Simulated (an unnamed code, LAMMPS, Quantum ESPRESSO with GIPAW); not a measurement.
# NMR parameters of a model of amorphous phosphorus-doped silica, P4Si11O32, part 2 of 3

LAMMPS, the unnamed code and Quantum ESPRESSO with GIPAW; PBE.

So far: A classical quench; Relaxing the model.

## 3. Field gradients

Nuclei with spin above ½ feel the field gradient, which sets the width and offset of their lines. It is a ground-state property, so one SCF run gives it.

This step: DFT, PBE, plane waves, PAW, scalar-relativistic, field gradients; PAW set soft_1, on the relaxed atoms.

input.yaml

```yaml
crystal:
  lattice:
    - [8.86822834, -0.26665832, -0.24050502]
    - [-0.26665832, 8.78909368, 0.02903454]
    - [-0.24050502, 0.02903454, 8.30704594]
  atoms:
    - { symbol: P, position: [0.59756733, 0.48131108, 0.91016747] }
    - { symbol: P, position: [0.74166364, 0.73550255, 0.75104695] }
[... 39 atom lines left out ...]
    - { symbol: O, position: [0.75540686, 0.03380412, 0.47670493] }
    - { symbol: O, position: [0.25415974, 0.82243974, 0.31416679] }
    - { symbol: O, position: [0.69861118, 0.55979922, 0.76890654] }
    - { symbol: O, position: [0.64134725, 0.05359615, 0.00837897] }
    - { symbol: O, position: [0.88977466, 0.77112154, 0.84738289] }
    - { symbol: O, position: [0.21906622, 0.31689306, 0.01951788] }
  symmetry: { detect: false }
kpoints:
  mp_grid: { grid: [2, 2, 2] }
scf:
  occupations: { method: fixed }
hamiltonian:
  xc: pbe
  pseudopotentials: { kind: paw, frozen_core: stored, paw: { folder: soft_1 } }
output:
  forces: true
  stress: true
  efg: { quadrupole_moments_barn: { O: -0.02558 } }
  write_density: true
  write_potential: true
  elf: true
  volumetric_format: npy
```

Started as:

```bash
> dft run input.yaml --threads 4 --pin off --max-ram 16384MiB --backend cpu --events-out ev --progress --plain --runs-dir out
```

Log:

```text
[... set-up, SCF cycles and energies left out ...]
--- PAW observables at the nuclei: V_zz in 10²¹ V/m², potentials from the cell's mean, atoms counted from 1 ---
  atom   1  P  V_zz =    +5.197906   η = 0.9602   by run symmetry: not_imposed
            electrostatic potential = -1485.377541 V   contact ρ = none
  atom   2  P  V_zz =    +1.754474   η = 0.4374   by run symmetry: not_imposed
            electrostatic potential = -1484.554735 V   contact ρ = none
  atom   3  P  V_zz =    -6.698033   η = 0.3645   by run symmetry: not_imposed
            electrostatic potential = -1486.640473 V   contact ρ = none
  atom   4  P  V_zz =    -6.077345   η = 0.4164   by run symmetry: not_imposed
            electrostatic potential = -1486.489829 V   contact ρ = none
  atom   5  Si V_zz =    -7.518909   η = 0.4556   by run symmetry: not_imposed
            electrostatic potential = -1355.014130 V   contact ρ = none
  atom   6  Si V_zz =    +2.320690   η = 0.4241   by run symmetry: not_imposed
            electrostatic potential = -1353.075472 V   contact ρ = none
  atom   7  Si V_zz =    -2.021067   η = 0.9788   by run symmetry: not_imposed
            electrostatic potential = -1352.985911 V   contact ρ = none
  atom   8  Si V_zz =    -2.479911   η = 0.5591   by run symmetry: not_imposed
            electrostatic potential = -1353.438197 V   contact ρ = none
  atom   9  Si V_zz =    +4.091986   η = 0.6496   by run symmetry: not_imposed
            electrostatic potential = -1352.891687 V   contact ρ = none
  atom  10  Si V_zz =    +4.461263   η = 0.8156   by run symmetry: not_imposed
            electrostatic potential = -1353.299842 V   contact ρ = none
  atom  11  Si V_zz =    -1.302494   η = 0.4715   by run symmetry: not_imposed
            electrostatic potential = -1352.341652 V   contact ρ = none
  atom  12  Si V_zz =    -0.967889   η = 0.8312   by run symmetry: not_imposed
            electrostatic potential = -1353.301588 V   contact ρ = none
  atom  13  Si V_zz =    -2.150662   η = 0.9075   by run symmetry: not_imposed
            electrostatic potential = -1353.521176 V   contact ρ = none
  atom  14  Si V_zz =    +3.516780   η = 0.7562   by run symmetry: not_imposed
            electrostatic potential = -1352.516537 V   contact ρ = none
  atom  15  Si V_zz =    +1.279587   η = 0.5119   by run symmetry: not_imposed
            electrostatic potential = -1352.764831 V   contact ρ = none
  atom  16  O  V_zz =   +12.773165   η = 0.1364   by run symmetry: not_imposed   C_q = -7.9005 MHz
            electrostatic potential = -617.748346 V   contact ρ = none
  atom  17  O  V_zz =   +11.214998   η = 0.1322   by run symmetry: not_imposed   C_q = -6.9367 MHz
            electrostatic potential = -618.157815 V   contact ρ = none
  atom  18  O  V_zz =   +11.232199   η = 0.1305   by run symmetry: not_imposed   C_q = -6.9474 MHz
            electrostatic potential = -617.960451 V   contact ρ = none
  atom  19  O  V_zz =   +12.721405   η = 0.2643   by run symmetry: not_imposed   C_q = -7.8685 MHz
            electrostatic potential = -617.802393 V   contact ρ = none
  atom  20  O  V_zz =   +11.386803   η = 0.0327   by run symmetry: not_imposed   C_q = -7.0430 MHz
            electrostatic potential = -617.644945 V   contact ρ = none
  atom  21  O  V_zz =   +12.810979   η = 0.2905   by run symmetry: not_imposed   C_q = -7.9239 MHz
            electrostatic potential = -618.262204 V   contact ρ = none
  atom  22  O  V_zz =   +13.702324   η = 0.0367   by run symmetry: not_imposed   C_q = -8.4752 MHz
            electrostatic potential = -616.565742 V   contact ρ = none
  atom  23  O  V_zz =   +11.822229   η = 0.1001   by run symmetry: not_imposed   C_q = -7.3123 MHz
            electrostatic potential = -618.008647 V   contact ρ = none
  atom  24  O  V_zz =   +10.442382   η = 0.3465   by run symmetry: not_imposed   C_q = -6.4588 MHz
            electrostatic potential = -618.154580 V   contact ρ = none
  atom  25  O  V_zz =   +12.451860   η = 0.4124   by run symmetry: not_imposed   C_q = -7.7017 MHz
[...]
atom  26  O  V_zz =   +12.527493   η = 0.3870   by run symmetry: not_imposed   C_q = -7.7485 MHz
[...]
atom  27  O  V_zz =   +12.649359   η = 0.3062   by run symmetry: not_imposed   C_q = -7.8239 MHz
[...]
atom  28  O  V_zz =   +13.257747   η = 0.1506   by run symmetry: not_imposed   C_q = -8.2002 MHz
[...]
atom  29  O  V_zz =   +10.753887   η = 0.1217   by run symmetry: not_imposed   C_q = -6.6515 MHz
[...]
atom  30  O  V_zz =   +10.289966   η = 0.1367   by run symmetry: not_imposed   C_q = -6.3646 MHz
[...]
atom  31  O  V_zz =   +10.916584   η = 0.0969   by run symmetry: not_imposed   C_q = -6.7521 MHz
[...]
atom  32  O  V_zz =    +9.579745   η = 0.1843   by run symmetry: not_imposed   C_q = -5.9253 MHz
[...]
atom  33  O  V_zz =    +7.465946   η = 0.1682   by run symmetry: not_imposed   C_q = -4.6178 MHz
[...]
atom  34  O  V_zz =    +9.708858   η = 0.4451   by run symmetry: not_imposed   C_q = -6.0051 MHz
[...]
atom  35  O  V_zz =   +14.436571   η = 0.1681   by run symmetry: not_imposed   C_q = -8.9293 MHz
[...]
atom  36  O  V_zz =    +8.791518   η = 0.3938   by run symmetry: not_imposed   C_q = -5.4377 MHz
[...]
atom  37  O  V_zz =    +5.082674   η = 0.2291   by run symmetry: not_imposed   C_q = -3.1437 MHz
[...]
atom  38  O  V_zz =   +11.481153   η = 0.1390   by run symmetry: not_imposed   C_q = -7.1013 MHz
[...]
atom  39  O  V_zz =   +12.913520   η = 0.2515   by run symmetry: not_imposed   C_q = -7.9873 MHz
[...]
atom  40  O  V_zz =   +11.003183   η = 0.1039   by run symmetry: not_imposed   C_q = -6.8057 MHz
            electrostatic potential = -619.044593 V   contact ρ = none
  atom  41  O  V_zz =   +13.339568   η = 0.1911   by run symmetry: not_imposed   C_q = -8.2508 MHz
            electrostatic potential = -616.820605 V   contact ρ = none
  atom  42  O  V_zz =   +10.811628   η = 0.1518   by run symmetry: not_imposed   C_q = -6.6872 MHz
            electrostatic potential = -617.752933 V   contact ρ = none
  atom  43  O  V_zz =   +12.235920   η = 0.2491   by run symmetry: not_imposed   C_q = -7.5682 MHz
            electrostatic potential = -617.646534 V   contact ρ = none
  atom  44  O  V_zz =   +13.670662   η = 0.5416   by run symmetry: not_imposed   C_q = -8.4556 MHz
            electrostatic potential = -616.219162 V   contact ρ = none
  atom  45  O  V_zz =   +10.400791   η = 0.5537   by run symmetry: not_imposed   C_q = -6.4331 MHz
            electrostatic potential = -618.471484 V   contact ρ = none
  atom  46  O  V_zz =   +12.556776   η = 0.2592   by run symmetry: not_imposed   C_q = -7.7666 MHz
            electrostatic potential = -616.895789 V   contact ρ = none
  atom  47  O  V_zz =    +8.236381   η = 0.1210   by run symmetry: not_imposed   C_q = -5.0944 MHz
            electrostatic potential = -620.154500 V   contact ρ = none
--- Band table (eV; the first three rows and the last of 8) ---
[...]
```

It took 36 s on 4 threads of Arm Neoverse V1, shared host; peak memory 2.5 GiB; 2.4 min of CPU time.

The largest coupling is 8.9 MHz, on O35 (bridging P-O-Si).

## 4. Ground state in pw.x

The magnetic response is built on the occupied wave functions of its own program, converged tightly since errors pass straight into the currents. One k-point at (¼, ¼, ¼) stands for the zone, which converges faster than Γ at the same cost.

A patched development version of Quantum ESPRESSO. The PAW files were made with ld1.x from the pslibrary 1.0.0 recipes, with GIPAW reconstruction switched on.

scf.in

```
&control
  calculation = 'scf'
  prefix = 'x'
  outdir = './tmp/'
  pseudo_dir = './'
/
&system
  ibrav = 0
  nat = 47
  ntyp = 3
  ecutwfc = 50
  ecutrho = 330
  nbnd = 128
  nosym = .true.
/
&electrons
  conv_thr = 1.0d-09
  mixing_beta = 0.7
  electron_maxstep = 100
/
ATOMIC_SPECIES
  P 30.974 P.pbe-n-kjpaw_psl.1.0.0-gipaw.UPF
  Si 28.085 Si.pbe-n-kjpaw_psl.1.0.0-gipaw.UPF
  O 15.999 O.pbe-n-kjpaw_psl.1.0.0-gipaw.UPF
CELL_PARAMETERS angstrom
  8.86822834 -0.26665832 -0.24050502
  -0.26665832 8.78909368 0.02903454
  -0.24050502 0.02903454 8.30704594
ATOMIC_POSITIONS crystal
  P 0.59756733 0.48131108 0.91016747
  P 0.74166364 0.73550255 0.75104695
  P 0.24975335 0.39838571 0.17185655
  P 0.16003203 0.95794272 0.37184703
  Si 0.28367586 0.45201876 0.71157646
  Si 0.72255674 0.61435348 0.23701888
  Si 0.76173855 0.20584671 0.55761816
  Si 0.25584074 0.08255250 0.70362186
  Si 0.51576759 0.93912661 0.92390119
  Si 0.01651415 0.91358078 0.91240016
  Si 0.78819967 0.16960243 -0.04323385
  Si 0.93365344 0.36159669 0.27228876
  Si 0.49571253 0.40736324 0.43422257
  Si 0.82686210 0.87814711 0.43177900
  Si 0.27063178 0.75980095 0.12879084
  O 0.43272295 0.49418513 0.86110117
  O 0.88398701 0.30204145 0.44997137
  O 0.12148553 0.81024967 0.02797069
  O 0.39147296 0.34035961 0.27531485
  O 0.42435491 0.83432711 0.05241675
  O 0.80371358 0.19255702 0.75100500
  O 0.60787399 0.82352841 0.80168477
  O 0.64574877 0.32378562 0.93459247
  O 0.10686342 -0.01018632 0.76669551
  O 0.11875878 0.38925742 0.29242520
  O 0.86174360 0.26834046 0.11770030
  O 0.26411884 0.01754884 0.51839195
  O 1.01135567 0.87634938 0.44510443
  O 0.40577057 0.02447449 0.79915947
  O 0.60947256 0.54077443 0.36349684
  O 0.59444085 0.27308311 0.51728449
  O 0.39250064 0.48720132 0.55573406
  O 0.12214427 0.07237414 0.24898651
  O 0.75369310 0.79781357 0.26700529
  O 0.28920443 0.57800611 0.15258283
  O 0.88236993 0.53788673 0.24711589
  O 0.15424308 0.55717902 0.73427160
  O 0.25594043 0.26333595 0.69932163
  O 0.76623012 0.75366898 0.57125779
  O 0.91500684 0.03557999 -0.01773673
  O 0.63939377 0.59340523 0.05342981
  O 0.75540686 0.03380412 0.47670493
  O 0.25415974 0.82243974 0.31416679
  O 0.69861118 0.55979922 0.76890654
  O 0.64134725 0.05359615 0.00837897
  O 0.88977466 0.77112154 0.84738289
  O 0.21906622 0.31689306 0.01951788
K_POINTS crystal
  1
  0.25 0.25 0.25 1
```

Started as:

```bash
> mpirun -np 4 pw.x -in scf.in > scf.out
```

Log:

```text
bravais-lattice index     =            0
     lattice parameter (alat)  =      16.7723  a.u.
     unit-cell volume          =    4361.9816 (a.u.)^3
     number of atoms/cell      =           47
     number of atomic types    =            3
     number of electrons       =       256.00
     number of Kohn-Sham states=          128
     kinetic-energy cutoff     =      50.0000  Ry
     charge density cutoff     =     330.0000  Ry
     scf convergence threshold =      1.0E-09
     mixing beta               =       0.7000
     number of iterations used =            8  plain     mixing
     Exchange-correlation= SLA-PW-PBX-PBC
                           (   1   4   3   4   0   0   0)
[...]
P                 5.00    30.97400     P ( 1.00)
     Si                4.00    28.08500     Si( 1.00)
     O                 6.00    15.99900     O ( 1.00)

     No symmetry found
[...]
number of k points=     1
[...]
Dense  grid:   441617 G-vectors     FFT dimensions: ( 100, 100,  96)

     Smooth grid:   208403 G-vectors     FFT dimensions: (  75,  75,  72)

     Check: negative core charge=   -0.000003

     Initial potential from superposition of free atoms

     starting charge     255.9932, renormalised to     256.0000
     Starting wfcs are  188 randomized atomic wfcs

     Self-consistent Calculation

     iteration #  1     ecut=    50.00 Ry     beta= 0.70
     Davidson diagonalization with overlap
     ethr =  1.00E-02,  avg # of iterations =  2.0

     total energy              =   -2061.61342050 Ry
     estimated scf accuracy    <      16.03337912 Ry

     iteration #  2     ecut=    50.00 Ry     beta= 0.70
     Davidson diagonalization with overlap
     ethr =  6.26E-03,  avg # of iterations = 10.0

     total energy              =   -2071.58629216 Ry
     estimated scf accuracy    <       6.31227327 Ry

     iteration #  3     ecut=    50.00 Ry     beta= 0.70
     Davidson diagonalization with overlap
     ethr =  2.47E-03,  avg # of iterations =  6.0

     total energy              =   -2072.64506905 Ry
     estimated scf accuracy    <       1.93371991 Ry

     iteration #  4     ecut=    50.00 Ry     beta= 0.70
     Davidson diagonalization with overlap
     ethr =  7.55E-04,  avg # of iterations =  4.0

     total energy              =   -2072.82781794 Ry
     estimated scf accuracy    <       0.80745207 Ry

     iteration #  5     ecut=    50.00 Ry     beta= 0.70
     Davidson diagonalization with overlap
     ethr =  3.15E-04,  avg # of iterations =  5.0

     total energy              =   -2073.03951477 Ry
     estimated scf accuracy    <       0.10446423 Ry

     iteration #  6     ecut=    50.00 Ry     beta= 0.70
     Davidson diagonalization with overlap
     ethr =  4.08E-05,  avg # of iterations =  9.0

     total energy              =   -2073.22342688 Ry
     estimated scf accuracy    <       0.14580587 Ry

[...]
total energy              =   -2073.24138781 Ry
[...]
iteration # 30     ecut=    50.00 Ry     beta= 0.70
     Davidson diagonalization with overlap
     ethr =  7.19E-13,  avg # of iterations =  8.0

     total energy              =   -2073.24138781 Ry
     estimated scf accuracy    <          5.4E-09 Ry

     iteration # 31     ecut=    50.00 Ry     beta= 0.70
     Davidson diagonalization with overlap
     ethr =  7.19E-13,  avg # of iterations =  4.0

     total energy              =   -2073.24138781 Ry
     estimated scf accuracy    <          2.0E-09 Ry

     iteration # 32     ecut=    50.00 Ry     beta= 0.70
     Davidson diagonalization with overlap
     ethr =  7.19E-13,  avg # of iterations =  2.0

     End of self-consistent calculation
     [one-electron energies left out]

!    total energy              =   -2073.24138781 Ry
     total all-electron energy =    -13937.800063 Ry
     estimated scf accuracy    <          9.6E-10 Ry

     The total energy is the sum of the following terms:
     one-electron contribution =    -718.18560027 Ry
     hartree contribution      =     494.82039997 Ry
     xc contribution           =    -329.68091359 Ry
     ewald contribution        =    -654.74402759 Ry
     one-center paw contrib.   =    -865.45124633 Ry

     convergence has been achieved in  32 iterations
[...]
JOB DONE.
```

(Continued in part 3 of 3.)

[Banner, clock, file and message-heading lines were taken out of the pw.x and gipaw.x logs.]

[Logs are printed without paths, hosts, clocks, repeated set-up lines and the standing remarks that a program may print on its own settings, such as how far it seeks lower states.]

[Hosts, paths, dates, database ids (printed as entryN), source tags and the programs' standing remarks are cut or masked in the printed files.]

[Where a shifted k mesh is named, it is that of the shielding runs; field gradients and relaxations by the unnamed code can have run on the unshifted mesh.]

[This study's Quantum ESPRESSO runs used a patched development version (8.0dev).]
